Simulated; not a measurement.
Consider MnS2 (1T sheet).

The cell holds 3 atoms: 1 Mn and 2 S. Cell: a = 2.984 Å, b = 2.984 Å, c = 29.382 Å, α = 90.0°, β = 90.0°, γ = 120.0°. Vacuum lies along c.

```xyz
3
Lattice="0.0000 2.1099 2.1099 2.1099 -2.1099 0.0000 16.9635 16.9635 -16.9635" Properties=species:S:1:pos:R:3
Mn    5.4244    5.4244   -5.4244
S     7.6509    5.5411   -5.5411
S     5.3078    5.3078   -3.1980
```

The structure was relaxed with LDA. The structure was generated from a model, not taken from a measurement. The runs that relaxed it are not among those shown. The program's search for lower electronic states was switched off, so nothing shows that the state found is the lowest. PAW set soft_2, made with PBE.

A constrained-RPA run (non-magnetic LDA; Mn t2g + anion p, bands v8 to c1, 6×6×1 mesh, medium accuracy) builds 9 functions on bands 8.3 eV wide, with 15.0 electrons in the window. The bare on-site interaction is 20.0 eV and the bare J 0.72 eV.

Question: Estimate U, U′ and J.

On the Mn t2g shell, U = 4.20 eV (21 % of the bare value), U′ = 3.08 eV, J = 0.55 eV.

The parent state is non-magnetic and the interaction static (zero frequency); U depends on the window and the orbitals, so it belongs to this model alone. A window that holds the anion p bands defines a model with explicit ligands; its U belongs to that model and is not the U of DFT+U.

The run (SCF and constrained RPA, LDA, MnS2, 3 atoms, k-mesh 12×12×1, cutoff 420 eV, screening k-mesh 6×6×1) took 4.9 min on 4 threads of Arm Neoverse V1, shared host.

[Paths, hosts, dates, memory and timing lines, banners, echoed tables and standing remarks are left out of the program output.]

[Logs are printed without paths, hosts, clocks, repeated set-up lines and the standing remarks that a program may print on its own settings, such as how far it seeks lower states.]

[Runs of the session that timed out or met a known fault of the program may be left out.]

[Hosts, paths, dates, database ids (printed as entryN), source tags and the programs' standing remarks are cut or masked in the printed files.]
